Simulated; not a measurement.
# Tc of Au-Ti-Ti-Au stack of (100) layers from its phonons, part 2 of 2

Aim: the phonon-mediated transition temperature of Au-Ti-Ti-Au stack of (100) layers at ambient pressure, over a range of μ*. The cell shown first is a relaxed one, from steps not shown here.

DFT PBEsol, scalar-relativistic, plane waves, PAW; PAW set soft_1.

So far, log mean phonon energy ħω_log (meV): step 2 (coupling and resistivity: q 2×2×1, k 8×8×1, scattering …) 13.5.

### 3. Electron–phonon run: scattering mesh 20×20×1

The next rung changes the scattering mesh, which samples the Fermi surface.

input.yaml

```yaml
crystal:
  lattice:
    - [2.8703323436, 0.0, 0.0]
    - [0.0, 2.8703323436, 0.0]
    - [0.0, 0.0, 36.1997735946]
  atoms:
    - { symbol: Au, position: [0.0, 0.0, 0.1588172699] }
    - { symbol: Ti, position: [0.5, 0.5, 0.2106972266] }
    - { symbol: Ti, position: [0.0, 0.0, 0.2644408279] }
    - { symbol: Au, position: [0.5, 0.5, 0.3163207846] }
  periodic: [true, true, false]
kpoints:
  mp_grid: { grid: [8, 8, 1] }
hamiltonian:
  xc: pbesol
  pseudopotentials: { kind: paw, paw: { folder: soft_1 }, xc_functional: pbe }
scf:
  occupations: { method: methfessel_paxton, width: 0.2 }
output:
  eigenvalues: true
phonons:
  method: dfpt
  qmesh: [2, 2, 1]
  temperatures: { t_max: 1000, t_step: 50 }
  qpath:
    path: [[0.0, 0.0, 0.0], [0.0, 0.5, 0.0], [0.5, 0.5, 0.0], [0.0, 0.0, 0.0]]
    npoints: 10
  electrical_resistivity:
    mesh: [20, 20, 1]
    temperatures: [20.0, 50.0, 77.0, 100.0, 150.0, 200.0, 300.0, 400.0, 600.0, 800.0]
  superconductivity: { mesh: [20, 20, 1] }
```

Command:

```sh
dft run input.yaml --threads 4 --pin off --max-ram 12288MiB --backend cpu --events-out ev --progress --plain --runs-dir out
```

Numbers of over 12 decimals in the logs are rounded to 6 here.

Output:

```text
[...]
Crystal: 4 atoms, lattice volume = 298.243 Å³
Basis set: ecut = 420 eV, 5805 PW (Γ), exchange–correlation on 40×40×486 points (8 copies of the dense FFT grid, shifted against one another)
Bands: 38, of which v1, the nominal top of the filled ones, is band 31 counted from 1 (30 counted from 0)
Symmetry: 16 space group operations
k-points: 15 of 64 (irreducible under 8 space group operations)
[...]
SCF iter   1: F=—  HF=-30973.949371 eV  |F-HF|=—  |Δ(HF+E_count)|=         —  Δρ=8.91e-2  dr2=1.43e2  ethr=3.10e-3  ⟨swp⟩=14.3  Hψ=3957  notcnv=0
[...]
SCF iter  18: F=-30965.807326 eV  HF=-30965.807326 eV  |F-HF|=2.33e-10  |Δ(HF+E_count)|=  1.02e-10  S|Δr|=    0.00e0  Δρ=2.50e-8  dr2=1.82e-12  ethr=1.00e-12  ⟨swp⟩=24.1  Hψ=5015  notcnv=0
SCF 1 converged in 18 iterations: F = -30965.807326 eV  dr2 = 1.82e-12
[...]
NSCF: frozen V_eff on 15 k-points
[...]
k-points: 15 of 64
SCF iter   1: F=—  HF=-30973.949371 eV  |F-HF|=—  |Δ(HF+E_count)|=         —  Δρ=8.91e-2  dr2=1.43e2  ethr=3.10e-3  ⟨swp⟩=14.3  Hψ=3957  notcnv=0
[...]
SCF iter  18: F=-30965.807326 eV  HF=-30965.807326 eV  |F-HF|=1.46e-11  |Δ(HF+E_count)|=  1.60e-10  S|Δr|=    0.00e0  Δρ=2.50e-8  dr2=1.71e-12  ethr=1.00e-12  ⟨swp⟩=4.1  Hψ=1578  notcnv=0
SCF 2 converged in 18 iterations: F = -30965.807326 eV  dr2 = 1.71e-12
[...]
SCF converged after 18 iterations
[...]
Free energy (F): -30965.807326 eV
[...]
Internal energy: -30965.811713 eV  (E = F + TS)
E sigma→0 (E₀):  -30965.808423 eV
Entropy (-TS):   0.004387 eV (1.097 meV/atom)
Fermi energy:    -4.265608 eV
[...]
--- Band table (eV; the first three rows and the last of 15) ---
  k-point 0: bands = [... 27 lower, -7.2772, -6.9521, -6.1197, -5.8913, -4.3993, -3.2943, -3.0910, -3.0910, ... 3 higher]
  k-point 1: bands = [... 27 lower, -7.4757, -6.6707, -5.8798, -5.7183, -4.2431, -3.7153, -3.0632, -3.0547, ... 3 higher]
  k-point 2: bands = [... 27 lower, -7.8976, -6.2471, -5.5665, -5.1679, -4.0428, -3.9503, -3.5346, -3.0916, ... 3 higher]
  k-point 14: bands = [... 27 lower, -5.7640, -5.4151, -5.4151, -3.4267, -3.4267, -1.7685, -1.7685, -1.6791, ... 3 higher]
[...]
ASR residual: 5.348e-6 → 0.000e0 eV/Å²; symmetrization residual: 1.161e-6 eV/Å²
[...]
ASR residual per site (eV/Å²): 5.29e-6 4.27e-6 3.39e-6 5.35e-6
[...]
--- Phonons (arbitrary-q DFPT): 3 irreducible q on the 2×2×1 mesh ---
[...]
interpolated dispersion: 31 rows × 12 modes
[...]
--- Electrical resistivity: potentials and phonons of a 2×2×1 supercell ---
[...]
at the Fermi level of each mesh (of a tensor half of its trace):
[...]
20×20×1                     0.7118              2.2875    0.2036    0.1453          12.419
        10×10×1                     0.8193              2.5002    0.2120    0.1651          13.921
          5×5×1                     0.4433              1.3325    0.1101    0.1123          13.627
  resistivity on the deck's mesh, µΩ·cm:
[...]
20.00     1.1042e-1             yes     1.1042e-1     1.1042e-1      0.0000e0       2.0746e-1         1.2325e-1
     50.00      1.6072e0             yes      1.6072e0      1.6072e0      0.0000e0        2.0386e0          1.6070e0
     77.00      4.0041e0              no      4.0041e0      4.0041e0      0.0000e0        4.7289e0          3.8938e0
    100.00      6.5502e0              no      6.5502e0      6.5502e0      0.0000e0        7.5045e0          6.3026e0
    150.00      1.2701e1              no      1.2701e1      1.2701e1      0.0000e0        1.4240e1          1.2148e1
    200.00      1.9012e1              no      1.9012e1      1.9012e1      0.0000e0        2.1468e1          1.8176e1
    300.00      3.1372e1              no      3.1372e1      3.1372e1      0.0000e0        3.6901e1          2.9986e1
    400.00      4.3094e1              no      4.3094e1      4.3094e1      0.0000e0        5.3404e1          4.1141e1
    600.00      6.4596e1              no      6.4596e1      6.4596e1      0.0000e0        8.9312e1          6.1427e1
    800.00      8.5279e1              no      8.5279e1      8.5279e1      0.0000e0        1.2913e2          8.0799e1
  sheet resistance at 20 K: 0.3050 Ω
[...]
sheet resistance at 50 K: 4.440 Ω
[...]
sheet resistance at 77 K: 11.06 Ω
[...]
sheet resistance at 100 K: 18.09 Ω
[...]
sheet resistance at 150 K: 35.09 Ω
[...]
sheet resistance at 200 K: 52.52 Ω
[...]
sheet resistance at 300 K: 86.66 Ω
[...]
sheet resistance at 400 K: 119.0 Ω
[...]
sheet resistance at 600 K: 178.4 Ω
[...]
sheet resistance at 800 K: 235.6 Ω
[...]
vibrations of 4 cells: unjudged by the run; compare a larger repeat
[...]
--- Superconductivity: potentials and phonons of a 2×2×1 supercell ---
           mesh         λ    ħω_log (meV)  μ* declared at (meV)
        20×20×1    0.2036          12.419               19.993
        10×10×1    0.2120          13.921               21.001
          5×5×1    0.1101          13.627               21.329
  λ by the species' shares of the modes' patterns: Au 0.1091, Ti 0.0945
[...]
0.08      0.002         0.002    none_found    none_found    none_found    none_found     none_found
      0.10      0.000         0.000    none_found    none_found    none_found    none_found     none_found
      0.12      0.000         0.000    none_found    none_found    none_found    none_found     none_found
      0.13      0.000         0.000    none_found    none_found    none_found    none_found     none_found
      0.14      0.000         0.000    none_found    none_found    none_found    none_found     none_found
      0.16      0.000         0.000    none_found    none_found    none_found    none_found     none_found
      0.20          -             -    none_found    none_found    none_found    none_found     none_found
  none_found: no transition down to 0.1 K
[...]
vibrations of 4 cells: unjudged by the run; compare a larger repeat
[...]
```

It took 4.8 min on 4 threads of Arm Neoverse V2, shared host; peak memory 2.5 GiB; 18 min of CPU time.

Numbers from this step:

- sheet resistance 300K: 86.66 Ω/square, mean in the plane
- resistivity at 300 K: 31.37 μΩ cm, mean of the axes, of the whole cell with its vacuum
- coupling constant λ: 0.2036
- density of states at the Fermi level: 0.7118 states/eV a spin and cell
- log mean phonon energy ħω_log: 12.42 meV
- transport coupling constant λ_tr: 0.1453, 0.1453, 0 (xx, yy, zz)
- Drude plasma energy: 2.288, 2.288, 0 eV (xx, yy, zz), of the whole cell with its vacuum
- second-moment phonon energy ħω₂: 19.99 meV

An empty cell: under 1 mK by a formula, or no transition down to the floor of the Eliashberg search. Transition temperatures:

```
  μ*  McMillan Tc (K)  Allen–Dynes Tc (K)
0.08          0.00196             0.00197
 0.1                -                   -
0.12                -                   -
0.13                -                   -
0.14                -                   -
0.16                -                   -
 0.2                -                   -
```

For the log mean phonon energy ħω_log, step 2 gave 13.5 meV; this run, with scattering mesh 20×20×1, gives 12.4 meV (-8 %).

### 4. Resistivity: q 3×3×1, k 9×9×1, scattering 16×16×1

The next rung changes the q mesh, which sets the reach of the force constants and couplings; the k mesh of the density and its response; the scattering mesh, which samples the Fermi surface; the phonon self-energy between the q points, now taken in.

Edit input.yaml of step 3 so:

```diff
@@ -12,3 +12,3 @@
 kpoints:
-  mp_grid: { grid: [8, 8, 1] }
+  mp_grid: { grid: [9, 9, 1] }
 hamiltonian:
@@ -22,3 +22,3 @@
   method: dfpt
-  qmesh: [2, 2, 1]
+  qmesh: [3, 3, 1]
   temperatures: { t_max: 1000, t_step: 50 }
@@ -28,4 +28,4 @@
   electrical_resistivity:
-    mesh: [20, 20, 1]
+    mesh: [16, 16, 1]
     temperatures: [20.0, 50.0, 77.0, 100.0, 150.0, 200.0, 300.0, 400.0, 600.0, 800.0]
-  superconductivity: { mesh: [20, 20, 1] }
+  superconductivity: { mesh: [16, 16, 1] }
```

Output:

```text
[...]
Crystal: 4 atoms, lattice volume = 298.243 Å³
Basis set: ecut = 420 eV, 5805 PW (Γ), exchange–correlation on 40×40×486 points (8 copies of the dense FFT grid, shifted against one another)
Bands: 38, of which v1, the nominal top of the filled ones, is band 31 counted from 1 (30 counted from 0)
Symmetry: 16 space group operations
k-points: 15 of 81 (irreducible under 8 space group operations)
[...]
SCF iter   1: F=—  HF=-30973.976497 eV  |F-HF|=—  |Δ(HF+E_count)|=         —  Δρ=9.08e-2  dr2=1.50e2  ethr=3.10e-3  ⟨swp⟩=13.5  Hψ=3879  notcnv=0
[...]
SCF iter  14: F=-30965.868013 eV  HF=-30965.868013 eV  |F-HF|=2.62e-10  |Δ(HF+E_count)|=   1.06e-9  S|Δr|=    0.00e0  Δρ=3.04e-8  dr2=1.27e-12  ethr=1.00e-12  ⟨swp⟩=17.5  Hψ=4461  notcnv=0
SCF 1 converged in 14 iterations: F = -30965.868013 eV  dr2 = 1.27e-12
[...]
k-points: 15 of 81
SCF iter   1: F=—  HF=-30973.976497 eV  |F-HF|=—  |Δ(HF+E_count)|=         —  Δρ=9.08e-2  dr2=1.50e2  ethr=3.10e-3  ⟨swp⟩=13.5  Hψ=3879  notcnv=0
[...]
SCF iter  14: F=-30965.868013 eV  HF=-30965.868013 eV  |F-HF|=2.04e-10  |Δ(HF+E_count)|=   1.06e-9  S|Δr|=    0.00e0  Δρ=3.05e-8  dr2=1.22e-12  ethr=1.00e-12  ⟨swp⟩=3.6  Hψ=1459  notcnv=0
SCF 2 converged in 14 iterations: F = -30965.868013 eV  dr2 = 1.22e-12
[...]
SCF converged after 14 iterations
[...]
Free energy (F): -30965.868013 eV
[...]
Internal energy: -30965.877767 eV  (E = F + TS)
E sigma→0 (E₀):  -30965.870451 eV
Entropy (-TS):   0.009754 eV (2.438 meV/atom)
Fermi energy:    -4.266385 eV
[...]
--- Band table (eV; the first three rows and the last of 15) ---
  k-point 0: bands = [... 27 lower, -7.2991, -6.9589, -6.1258, -5.8940, -4.4028, -3.3020, -3.0890, -3.0890, ... 3 higher]
  k-point 1: bands = [... 27 lower, -7.4589, -6.7259, -5.9276, -5.7584, -4.2728, -3.6731, -3.0648, -2.9739, ... 3 higher]
  k-point 2: bands = [... 27 lower, -7.8262, -6.3344, -5.6280, -5.3086, -4.0953, -3.9318, -3.4684, -3.0709, ... 3 higher]
  k-point 14: bands = [... 27 lower, -5.7696, -5.4935, -5.3112, -3.9459, -3.2441, -2.4301, -1.9012, -1.8194, ... 3 higher]
[...]
ASR residual: 2.160e-5 → 0.000e0 eV/Å²; symmetrization residual: 1.559e-6 eV/Å²
[...]
ASR residual per site (eV/Å²): 2.12e-5 2.01e-5 1.90e-5 2.16e-5
[...]
--- Phonons (arbitrary-q DFPT): 3 irreducible q on the 3×3×1 mesh ---
[...]
interpolated dispersion: 31 rows × 12 modes
[...]
--- Electrical resistivity: potentials and phonons of a 3×3×1 supercell ---
[...]
at the Fermi level of each mesh (of a tensor half of its trace):
[...]
16×16×1                     0.7960              2.3396    0.1805    0.1695          15.749
          8×8×1                     0.9379              2.6570    0.2009    0.2060          16.826
          4×4×1                     0.9431              3.0048    0.1808    0.1781          15.724
  resistivity on the deck's mesh, µΩ·cm:
[...]
20.00     1.3861e-1             yes     1.3861e-1     1.3861e-1      0.0000e0       2.3088e-1         1.4572e-1
     50.00      1.9024e0              no      1.9024e0      1.9024e0      0.0000e0        2.2424e0          1.9175e0
     77.00      4.5958e0              no      4.5958e0      4.5958e0      0.0000e0        5.1646e0          4.5532e0
    100.00      7.3721e0              no      7.3721e0      7.3721e0      0.0000e0        8.1203e0          7.2399e0
    150.00      1.3873e1              no      1.3873e1      1.3873e1      0.0000e0        1.5078e1          1.3539e1
    200.00      2.0369e1              no      2.0369e1      2.0369e1      0.0000e0        2.2292e1          1.9855e1
    300.00      3.2932e1              no      3.2932e1      3.2932e1      0.0000e0        3.7301e1          3.2070e1
    400.00      4.4894e1              no      4.4894e1      4.4894e1      0.0000e0        5.3223e1          4.3667e1
    600.00      6.7335e1              no      6.7335e1      6.7335e1      0.0000e0        8.8222e1          6.5297e1
    800.00      8.9648e1              no      8.9648e1      8.9648e1      0.0000e0        1.2774e2          8.6720e1
  sheet resistance at 20 K: 0.3829 Ω
[...]
sheet resistance at 50 K: 5.255 Ω
[...]
sheet resistance at 77 K: 12.70 Ω
[...]
sheet resistance at 100 K: 20.37 Ω
[...]
sheet resistance at 150 K: 38.32 Ω
[...]
sheet resistance at 200 K: 56.27 Ω
[...]
sheet resistance at 300 K: 90.97 Ω
[...]
sheet resistance at 400 K: 124.0 Ω
[...]
sheet resistance at 600 K: 186.0 Ω
[...]
sheet resistance at 800 K: 247.6 Ω
[...]
vibrations of 9 cells: unjudged by the run; compare a larger repeat
[...]
at the force constants' own smearing the fine mesh and the k-points of their solves give squared frequencies that differ by 7.5 % of the larger at the most, at (0, 0, 0)
--- Superconductivity: potentials and phonons of a 3×3×1 supercell ---
           mesh         λ    ħω_log (meV)  μ* declared at (meV)
        16×16×1    0.1805          15.749               22.898
          8×8×1    0.2009          16.826               23.366
          4×4×1    0.1808          15.724               21.413
  λ by the species' shares of the modes' patterns: Au 0.0803, Ti 0.1002
[...]
0.08      0.000         0.000    none_found    none_found    none_found    none_found     none_found
      0.10      0.000         0.000    none_found    none_found    none_found    none_found     none_found
      0.12      0.000         0.000    none_found    none_found    none_found    none_found     none_found
      0.13      0.000         0.000    none_found    none_found    none_found    none_found     none_found
      0.14      0.000         0.000    none_found    none_found    none_found    none_found     none_found
      0.16      0.000         0.000    none_found    none_found    none_found    none_found     none_found
      0.20          -             -    none_found    none_found    none_found    none_found     none_found
  none_found: no transition down to 0.1 K
[...]
vibrations of 9 cells: unjudged by the run; compare a larger repeat
[...]
```

Run time: 9.2 min. Hardware: 4 threads; peak memory 4.2 GiB.

This step gave:

* zero point energy: 0.1161 eV/cell
* highest frequency, solved or plainly interpolated: 327.4 cm⁻¹
* sheet resistance 300K: 90.97 Ω/square, mean in the plane
* resistivity at 300 K: 32.93 μΩ cm, mean of the axes, of the whole cell with its vacuum
* coupling constant λ: 0.1805
* density of states at the Fermi level: 0.796 states/eV a spin and cell
* log mean phonon energy ħω_log: 15.75 meV
* transport coupling constant λ_tr: 0.1695, 0.1695, 0 (xx, yy, zz)
* Drude plasma energy: 2.34, 2.34, 0 eV (xx, yy, zz), of the whole cell with its vacuum
* second-moment phonon energy ħω₂: 22.90 meV

An empty cell: under 1 mK by a formula, or no transition down to the floor of the Eliashberg search. Transition temperatures:

```
  μ*  McMillan Tc (K)  Allen–Dynes Tc (K)
0.08                -                   -
 0.1                -                   -
0.12                -                   -
0.13                -                   -
0.14                -                   -
0.16                -                   -
 0.2                -                   -
```

Table of Eliashberg function α²F by phonon energy; read off at these points:

```
phonon energy (meV)     α²F  α²F tr
                0.2       0       0
                1.2  3.0e-4  2.0e-4
                2.6   0.002  8.0e-4
                3.7  0.0072  0.0019
                5.1  0.0132  0.0042
                6.1  0.0236  0.0273
                7.5  0.0327  0.0447
                8.2  0.0766  0.0486
                8.6  0.0721  0.0459
                9.6  0.0314  0.0372
               11.0  0.0128  0.0201
               12.1  0.0148  0.0199
               13.5  0.0627  0.0748
               13.8   0.106   0.141
               14.5       0       0
               15.9       0       0
               17.0  0.0097  0.0084
               18.0  0.0118  0.0111
               19.4  0.0256  0.0531
               20.5  0.0367  0.0713
               21.9  0.0672  0.0843
               22.2  0.0678  0.0804
               22.9  0.0451  0.0459
               24.3  0.0455  0.0425
               25.4  0.0722  0.0848
               26.8  0.0744  0.0507
               27.5  0.0815  0.0564
               27.8   0.081  0.0567
               28.9  0.0717  0.0559
               30.3  0.0812  0.0776
               31.4  0.0706  0.0766
               32.8  0.0357  0.0388
               33.8  0.0433  0.0478
               35.2   0.116   0.087
               36.3   0.124  0.0789
               37.0   0.225   0.133
               37.3   0.221   0.164
               38.7  0.0152  0.0034
               39.8  0.0099  0.0019
               41.2  0.0073  0.0012
               42.2  0.0059  9.0e-4
               43.6  0.0066  9.0e-4
               44.7  0.0117  0.0012
```

Eliashberg function α²F against phonon energy; read off at these points:

```
phonon energy (meV)     α²F      Au      Ti
                0.2       0       0       0
                1.2  3.0e-4  2.0e-4       0
                2.6   0.002  0.0017  3.0e-4
                3.7  0.0072  0.0061  0.0011
                5.1  0.0132  0.0117  0.0015
                6.1  0.0236  0.0219  0.0017
                7.5  0.0327  0.0315  0.0012
                8.2  0.0766  0.0744  0.0022
                8.6  0.0721  0.0703  0.0018
                9.6  0.0314  0.0309  5.0e-4
               11.0  0.0128  0.0123  5.0e-4
               12.1  0.0148  0.0141  7.0e-4
               13.5  0.0627  0.0601  0.0026
               13.8   0.106   0.103  0.0033
               14.5       0       0       0
               15.9       0       0       0
               17.0  0.0097  0.0015  0.0082
               18.0  0.0118  0.0014  0.0105
               19.4  0.0256  0.0015  0.0241
               20.5  0.0367  0.0022  0.0344
               21.9  0.0672  0.0045  0.0627
               22.2  0.0678  0.0039  0.0639
               22.9  0.0451  0.0024  0.0427
               24.3  0.0455  0.0021  0.0435
               25.4  0.0722   0.003  0.0693
               26.8  0.0744  0.0034   0.071
               27.5  0.0815  0.0035  0.0779
               27.8   0.081  0.0034  0.0776
               28.9  0.0717  0.0026  0.0691
               30.3  0.0812  0.0025  0.0787
               31.4  0.0706  0.0015  0.0691
               32.8  0.0357  7.0e-4   0.035
               33.8  0.0433  7.0e-4  0.0426
               35.2   0.116  0.0021   0.113
               36.3   0.124  0.0022   0.122
               37.0   0.225  0.0039   0.221
               37.3   0.221   0.003   0.218
               38.7  0.0152  2.0e-4   0.015
               39.8  0.0099  1.0e-4  0.0098
               41.2  0.0073  1.0e-4  0.0072
               42.2  0.0059  1.0e-4  0.0059
               43.6  0.0066  1.0e-4  0.0065
               44.7  0.0117  1.0e-4  0.0116
```

The coupling constant from the curve is λ = 0.18; modes below 21.2 meV give half. The most distinct maxima of the Eliashberg function α²F (α²F) lie at 8.2, 13.8, 27.5 and 37.0 meV, the highest at 37.0 meV.

### 5. Outcome

```json
{
  "meshes": "q 3×3×1, k 9×9×1, scattering 16×16×1",
  "coupling constant λ": "0.180",
  "log mean phonon energy ħω_log": "15.8 meV"
}
```

**Reading.** In the last run (PBEsol, q 3×3×1, k 9×9×1, scattering 16×16×1), with λ = 0.18 and ħω_log = 15.8 meV, Tc at μ* = 0.13 is under 1 mK by the formulas. In that run Allen and Dynes's formula gives no transition above 0.05 K at μ* = 0.10 or more. By the run's own test λ is not converged in the fine mesh: it moves by 11 % between the two finest. The run's transport test calls it not converged in the mesh; ρ(300 K) moves by 4 % in the component that moves most. Over the runs, λ takes the values 0.228, 0.204 and 0.180, in the order shown. No spin–orbit coupling, which matters for Au. The structure is a hand-built model. μ* is a typed number, phonons are harmonic, and spin fluctuations are left out; with λ this near or under μ*(1 + 0.62 λ), the formulas give Tc only to its order of magnitude, or none.

[Logs are printed without paths, hosts, clocks, repeated set-up lines and the standing remarks that a program may print on its own settings, such as how far it seeks lower states.]

[Hosts, paths, dates, database ids (printed as entryN), source tags and the programs' standing remarks are cut or masked in the printed files.]
